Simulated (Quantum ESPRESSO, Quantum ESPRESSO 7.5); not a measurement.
# germanene, 1 layer: a series in biaxial strain

Aim: how the results for germanene, 1 layer change with biaxial strain.

Calculated with Quantum ESPRESSO 7.5; plane-wave DFT, PBE, GBRV ultrasoft pseudopotentials.

**1. The structure**

The cell holds 2 atoms: 2 Ge. Cell: a = 4.060 Å, b = 4.060 Å, c = 15.690 Å, α = 90.0°, β = 90.0°, γ = 120.0°. It derives from Ge. Vacuum lies along c.

Set-up: Cell and atoms are first relaxed; each strained cell is then held and the atoms relax in it. A periodic run with 15 Å of vacuum in the starting cell gives the vacuum levels, and bands follow along a path.

Members -2, -1, 0, 1 and 2 took the same steps and show in the table alone.

**2. Relaxing cell and ions of the reference**

What the set-up leaves free in this member is relaxed.

ref.relax.in reads:

```
&control
  prefix = 'ref.relax'
  outdir = './out'
  pseudo_dir = './pseudo'
  nstep = 80
  forc_conv_thr = 0.0004
  calculation = 'vc-relax'
  etot_conv_thr = 1e-06
/
&system
  ibrav = 0
  nat = 2
  ntyp = 1
  ecutwfc = 50
  ecutrho = 250
  occupations = 'smearing'
  smearing = 'fd'
  degauss = 0.004
/
&electrons
  conv_thr = 1e-09
  mixing_beta = 0.4
  electron_maxstep = 120
  mixing_mode = 'plain'
/
&ions
/
&cell
  cell_dofree = '2Dxy'
  press_conv_thr = 0.3
/
ATOMIC_SPECIES
  Ge  72.6300  ge_pbe_v1.4.uspp.F.UPF
CELL_PARAMETERS angstrom
  4.06000000000000 0.00000000000000 0.00000000000000
  -2.03000000000000 3.51606313936482 0.00000000000000
  0.00000000000000 0.00000000000000 15.69000000000000
ATOMIC_POSITIONS crystal
  Ge  0.666666666700 0.333333333300 0.478011472275
  Ge  0.333333333300 0.666666666700 0.521988527725
K_POINTS automatic
  12 12 1 0 0 0
```

The run is started by

```
$ OMP_NUM_THREADS=1 mpirun -n 4 pw.x -nk 4 -in ref.relax.in > ref.relax.out
```

The program printed:

```text
Program PWSCF v.7.5 starts
[citation notice left out]

     Parallel version (MPI & OpenMP), running on       4 processor cores
     Number of MPI processes:                 4
     Threads/MPI process:                     1

     MPI processes distributed on     1 nodes
[...]
Current dimensions of program PWSCF are:
     Max number of different atomic species (ntypx) = 10
     Max number of k-points (npk) =  40000
     Max angular momentum in pseudopotentials (lmaxx) =  4
     Message from routine setup:
     using ibrav=0 with symmetry is DISCOURAGED, use correct ibrav instead

     K-points division:     npool     =       4
     Subspace diagonalization in iterative solution of the eigenvalue problem:
     a serial algorithm will be used

     G-vector sticks info
     --------------------
     sticks:   dense  smooth     PW     G-vecs:    dense   smooth      PW
     Sum        1027     817    241               100991    72193   11315

     Using Slab Decomposition

     bravais-lattice index     =            0
     lattice parameter (alat)  =       7.6723  a.u.
     unit-cell volume          =    1511.4794 (a.u.)^3
     number of atoms/cell      =            2
     number of atomic types    =            1
     number of electrons       =        28.00
     number of Kohn-Sham states=           18
     kinetic-energy cutoff     =      50.0000  Ry
     charge density cutoff     =     250.0000  Ry
     scf convergence threshold =      1.0E-09
     mixing beta               =       0.4000
     number of iterations used =            8  plain     mixing
     energy convergence thresh.=      1.0E-06
     force convergence thresh. =      4.0E-04
     press convergence thresh. =      3.0E-01
     Exchange-correlation=  SLA  PW   PBX  PBC
                           (   1   4   3   4   0   0   0)
     nstep                     =           80

     celldm(1)=   7.672288  celldm(2)=   0.000000  celldm(3)=   0.000000
     celldm(4)=   0.000000  celldm(5)=   0.000000  celldm(6)=   0.000000

     crystal axes: (cart. coord. in units of alat)
               a(1) = (   1.000000   0.000000   0.000000 )
               a(2) = (  -0.500000   0.866025   0.000000 )
               a(3) = (   0.000000   0.000000   3.864532 )

     reciprocal axes: (cart. coord. in units 2 pi/alat)
               b(1) = (  1.000000  0.577350 -0.000000 )
               b(2) = (  0.000000  1.154701  0.000000 )
               b(3) = (  0.000000 -0.000000  0.258764 )

     PseudoPot. # 1 for Ge read from file:
     ./pseudo/ge_pbe_v1.4.uspp.F.UPF
     Pseudo is Ultrasoft + core correction, Zval = 14.0
     Generated by new atomic code, or converted to UPF format
     Using radial grid of  873 points,  6 beta functions with:
                l(1) =   0
                l(2) =   0
                l(3) =   1
                l(4) =   1
                l(5) =   2
                l(6) =   2
     Q(r) pseudized with  8 coefficients,  rinner =    1.400   1.400   1.400
                                                       1.400   1.400

     atomic species   valence    mass     pseudopotential
     Ge               14.00    72.63000     Ge( 1.00)

     12 Sym. Ops., with inversion, found

   Cartesian axes

     site n.     atom                  positions (alat units)
         1        Ge     tau(   1) = (   0.5000000   0.2886751   1.8472906  )
         2        Ge     tau(   2) = (  -0.0000000   0.5773503   2.0172414  )

     number of k points=    19  Fermi-Dirac smearing, width (Ry)=  0.0040
                       cart. coord. in units 2pi/alat
        k(    1) = (   0.0000000   0.0000000   0.0000000), wk =   0.0138889
        k(    2) = (   0.0000000   0.0962250   0.0000000), wk =   0.0833333
        k(    3) = (   0.0000000   0.1924501   0.0000000), wk =   0.0833333
        k(    4) = (   0.0000000   0.2886751   0.0000000), wk =   0.0833333
        k(    5) = (   0.0000000   0.3849002   0.0000000), wk =   0.0833333
        k(    6) = (   0.0000000   0.4811252   0.0000000), wk =   0.0833333
        k(    7) = (   0.0000000  -0.5773503   0.0000000), wk =   0.0416667
        k(    8) = (   0.0833333   0.1443376   0.0000000), wk =   0.0833333
        k(    9) = (   0.0833333   0.2405626   0.0000000), wk =   0.1666667
        k(   10) = (   0.0833333   0.3367877   0.0000000), wk =   0.1666667
[...]
k(   19) = (   0.3333333   0.5773503   0.0000000), wk =   0.0277778

     Dense  grid:   100991 G-vectors     FFT dimensions: (  40,  40, 150)

     Smooth grid:    72193 G-vectors     FFT dimensions: (  36,  36, 135)

     Estimated max dynamical RAM per process >     158.63 MB

     Estimated total dynamical RAM >     560.55 MB

     Initial potential from superposition of free atoms

     starting charge      27.9983, renormalised to      28.0000

     negative rho (up, down):  1.746E-04 0.000E+00
     Starting wfcs are   18 randomized atomic wfcs

     total cpu time spent up to now is        1.1 secs

     per-process dynamical memory:    70.6 Mb

     Self-consistent Calculation

     iteration #  1     ecut=    50.00 Ry     beta= 0.40
     Davidson diagonalization with overlap
     ethr =  1.00E-02,  avg # of iterations =  3.9

     Threshold (ethr) on eigenvalues was too large:
     Diagonalizing with lowered threshold

     Davidson diagonalization with overlap
     ethr =  1.22E-04,  avg # of iterations =  3.5

     negative rho (up, down):  2.321E-04 0.000E+00

     total cpu time spent up to now is        4.0 secs

     total energy              =    -427.23212907 Ry
     estimated scf accuracy    <       0.03747312 Ry

     iteration #  2     ecut=    50.00 Ry     beta= 0.40
[...]
negative rho (up, down):  2.947E-04 0.000E+00

[...]
total energy              =    -427.23044166 Ry
     estimated scf accuracy    <       0.00917004 Ry

     iteration #  3     ecut=    50.00 Ry     beta= 0.40
[...]
c_bands:  1 eigenvalues not converged
[...]
negative rho (up, down):  3.143E-04 0.000E+00

[...]
total energy              =    -427.23129767 Ry
     estimated scf accuracy    <       0.00032680 Ry

     iteration #  4     ecut=    50.00 Ry     beta= 0.40
[...]
negative rho (up, down):  3.251E-04 0.000E+00

[...]
total energy              =    -427.23133502 Ry
     estimated scf accuracy    <       0.00003496 Ry

     iteration #  5     ecut=    50.00 Ry     beta= 0.40
[...]
atom    1 type  1   force =     0.00000000    0.00000000    0.00158305
     atom    2 type  1   force =     0.00000000    0.00000000   -0.00158305

     Total force =     0.002239     Total SCF correction =     0.000014

     Computing stress (Cartesian axis) and pressure

     negative rho (up, down):  3.418E-04 0.000E+00
          total   stress  (Ry/bohr**3)                   (kbar)     P=       -1.36
  -0.00001248   0.00000000   0.00000000           -1.84        0.00        0.00
   0.00000000  -0.00001248   0.00000000            0.00       -1.84        0.00
   0.00000000   0.00000000  -0.00000281            0.00        0.00       -0.41

     Energy error            =      2.6E-05 Ry
     Gradient error          =      1.6E-03 Ry/Bohr
     Cell gradient error     =      1.8E+00 kbar

     number of scf cycles    =   3
     number of bfgs steps    =   2

     enthalpy           old  =    -427.2313699798 Ry
     enthalpy           new  =    -427.2313957463 Ry

     CASE: enthalpy          _new < enthalpy          _old

     new trust radius        =       0.0049306048 bohr
     new conv_thr            =            4.0E-11 Ry

     new unit-cell volume =   1507.12597 a.u.^3 (   223.33303 Ang^3 )
     density =      1.08005 g/cm^3

CELL_PARAMETERS (angstrom)
   4.054148834   0.000000000   0.000000000
  -2.027074417   3.510995881   0.000000000
   0.000000000   0.000000000  15.690000000

ATOMIC_POSITIONS (crystal)
Ge               0.6666666667        0.3333333333        0.4782943636
Ge               0.3333333333        0.6666666667        0.5217056364

[...]
NEW-OLD atomic charge density approx. for the potential
     New effective cutoffs (rho, wfc):  250.63   50.14

     negative rho (up, down):  3.411E-04 0.000E+00

     total cpu time spent up to now is       37.2 secs

     per-process dynamical memory:    76.3 Mb

[...]
!    total energy              =    -427.23142574 Ry
[...]
Total force =     0.001329     Total SCF correction =     0.000012
[...]
number of bfgs steps    =   3
[...]
new trust radius        =       0.0073959072 bohr
[...]
!    total energy              =    -427.23145472 Ry
[...]
Total force =     0.000115     Total SCF correction =     0.000004
[...]
number of bfgs steps    =   4
[...]
new trust radius        =       0.0097307605 bohr
[...]
!    total energy              =    -427.23146942 Ry
[...]
Total force =     0.001202     Total SCF correction =     0.000008
[...]
number of bfgs steps    =   5
[...]
new trust radius        =       0.0018832736 bohr
[...]
!    total energy              =    -427.23147152 Ry
[...]
Total force =     0.001229     Total SCF correction =     0.000002
[...]
number of bfgs steps    =   6
[...]
new trust radius        =       0.0020716009 bohr
[...]
!    total energy              =    -427.23147467 Ry
[...]
Total force =     0.001053     Total SCF correction =     0.000011
[...]
number of bfgs steps    =   7
[...]
new trust radius        =       0.0031074014 bohr
[...]
!    total energy              =    -427.23147872 Ry
[...]
Total force =     0.000644     Total SCF correction =     0.000015
[...]
number of bfgs steps    =   8
[...]
new trust radius        =       0.0031196215 bohr
[...]
!    total energy              =    -427.23148040 Ry
[...]
Total force =     0.000034     Total SCF correction =     0.000009
[...]
number of bfgs steps    =   9
[...]
new trust radius        =       0.0001132953 bohr
[...]
!    total energy              =    -427.23148041 Ry
[...]
Total force =     0.000012     Total SCF correction =     0.000005
[...]
Self-consistent Calculation

     iteration #  1     ecut=    50.00 Ry     beta= 0.40
     Davidson diagonalization with overlap
     ethr =  1.00E-06,  avg # of iterations = 13.8

     negative rho (up, down):  2.306E-04 0.000E+00

     total cpu time spent up to now is      124.9 secs

     total energy              =    -427.23209147 Ry
     estimated scf accuracy    <       0.03889772 Ry

[...]
iteration # 10     ecut=    50.00 Ry     beta= 0.40
[...]
negative rho (up, down):  3.406E-04 0.000E+00

[...]
End of self-consistent calculation

          k = 0.0000 0.0000 0.0000 (  9037 PWs)   bands (ev):

   -26.4030 -26.4030 -26.3496 -26.3496 -26.3353 -26.2657 -26.1710 -26.1710
   -26.1421 -26.1421 -13.1569  -5.4032  -2.3668  -2.3668  -1.4059   0.4287
     1.9739   1.9739

          k = 0.0000 0.0967 0.0000 (  8991 PWs)   bands (ev):

   -26.4064 -26.4063 -26.3515 -26.3452 -26.3308 -26.2625 -26.1792 -26.1791
   -26.1362 -26.1341 -13.0812  -5.4630  -3.2288  -2.5242  -0.5363   0.4646
     1.8749   2.2624

          k = 0.0000 0.1934 0.0000 (  8977 PWs)   bands (ev):

   -26.4132 -26.4130 -26.3576 -26.3354 -26.3214 -26.2534 -26.1933 -26.1930
   -26.1279 -26.1205 -12.8556  -5.8747  -3.9675  -2.8867   0.0734   0.5272
     2.1173   2.6510

          k = 0.0000 0.2901 0.0000 (  8935 PWs)   bands (ev):

   -26.4198 -26.4178 -26.3665 -26.3252 -26.3142 -26.2406 -26.2062 -26.2038
   -26.1233 -26.1077 -12.4868  -6.8227  -3.9968  -3.2828  -0.1327   0.4985
     2.4767   3.2991

          k = 0.0000 0.3868 0.0000 (  8937 PWs)   bands (ev):

   -26.4246 -26.4186 -26.3767 -26.3177 -26.3121 -26.2305 -26.2157 -26.2049
   -26.1231 -26.0977 -11.9940  -7.9023  -3.6743  -3.6101  -0.5410   0.2144
     2.7029   3.6869

          k = 0.0000 0.4835 0.0000 (  8921 PWs)   bands (ev):

   -26.4274 -26.4158 -26.3867 -26.3135 -26.3130 -26.2279 -26.2211 -26.1965
   -26.1259 -26.0913 -11.4444  -8.8401  -3.8204  -3.2630  -0.9631  -0.1293
     3.1677   4.2970

[...]
the Fermi energy is    -1.8842 ev

!    total energy              =    -427.23146307 Ry
     estimated scf accuracy    <          1.6E-12 Ry
     smearing contrib. (-TS)   =      -0.00015568 Ry
     internal energy E=F+TS    =    -427.23130740 Ry

     The total energy is F=E-TS. E is the sum of the following terms:
     one-electron contribution =    -999.51463749 Ry
     hartree contribution      =     515.40724074 Ry
     xc contribution           =    -116.45382131 Ry
     ewald contribution        =     173.32991066 Ry

     convergence has been achieved in  10 iterations

     negative rho (up, down):  3.406E-04 0.000E+00

     Forces acting on atoms (cartesian axes, Ry/au):

     atom    1 type  1   force =    -0.00000000   -0.00000000   -0.00000740
     atom    2 type  1   force =     0.00000000    0.00000000    0.00000740

     Total force =     0.000010     Total SCF correction =     0.000001

     Computing stress (Cartesian axis) and pressure

     negative rho (up, down):  3.406E-04 0.000E+00
          total   stress  (Ry/bohr**3)                   (kbar)     P=       -0.07
  -0.00000006  -0.00000000  -0.00000000           -0.01       -0.00       -0.00
  -0.00000000  -0.00000006  -0.00000000           -0.00       -0.01       -0.00
  -0.00000000  -0.00000000  -0.00000133           -0.00       -0.00       -0.20

[...]
=--------------------------------------------------------------
```

The job ended after 2.4 min (4 MPI ranks of Arm Neoverse V1, shared host; peak memory 0.69 GiB).

Relaxation path:

| step | energy less that of the first step (eV) | largest force (eV/Å) | volume (Å³) |
| --- | --- | --- | --- |
| 1 | 0.0000 | 0.0652 | 223.98 |
| 2 | -0.0004 | 0.0499 | 223.81 |
| 3 | -0.0007 | 0.0407 | 223.62 |
| 4 | -0.0011 | 0.0242 | 223.33 |
| 5 | -0.0015 | 0.0021 | 222.91 |
| 6 | -0.0017 | 0.0219 | 222.35 |
| 7 | -0.0018 | 0.0223 | 222.24 |
| 8 | -0.0018 | 0.0191 | 222.12 |
| 9 | -0.0019 | 0.0117 | 221.94 |
| 10 | -0.0019 | 0.0006 | 221.79 |
| 11 | -0.0019 | 0.0002 | 221.80 |
| 12 | -0.0017 | 0.0002 | 221.80 |

| cell as run | before | after | change |
| --- | --- | --- | --- |
| a (Å) | 4.060 | 4.040 | -0.5 % |
| b (Å) | 4.060 | 4.040 | -0.5 % |

Final coordinates:

```
Ge
1.0
     4.04017    0.00000    0.00000
    -2.02008    3.49889    0.00000
     0.00000    0.00000   15.69000
Ge
2
Direct
  0.66667 0.33333 0.47836
  0.33333 0.66667 0.52164
```

 The last row is no step: it is a fresh SCF in the final cell with a new plane-wave basis, +0 meV from the row before.

Numbers from this step:

| Quantity | Value |
| --- | --- |
| free energy | -5812.7802 eV |
| energy at zero smearing | -5812.7791 eV |
| Fermi energy | -1.884 eV |

(Part 1 of 6 ends here.)

[Logs are printed without paths, hosts, clocks, repeated set-up lines and the standing remarks that a program may print on its own settings, such as how far it seeks lower states.]

[Hosts, paths, dates, database ids (printed as entryN), source tags and the programs' standing remarks are cut or masked in the printed files.]

[Maps of the electrostatic potential energy from the unnamed code leave out the sawtooth potential of an applied field or a dipole correction, so their vacuum need not be flat; planar profiles and work functions include it.]
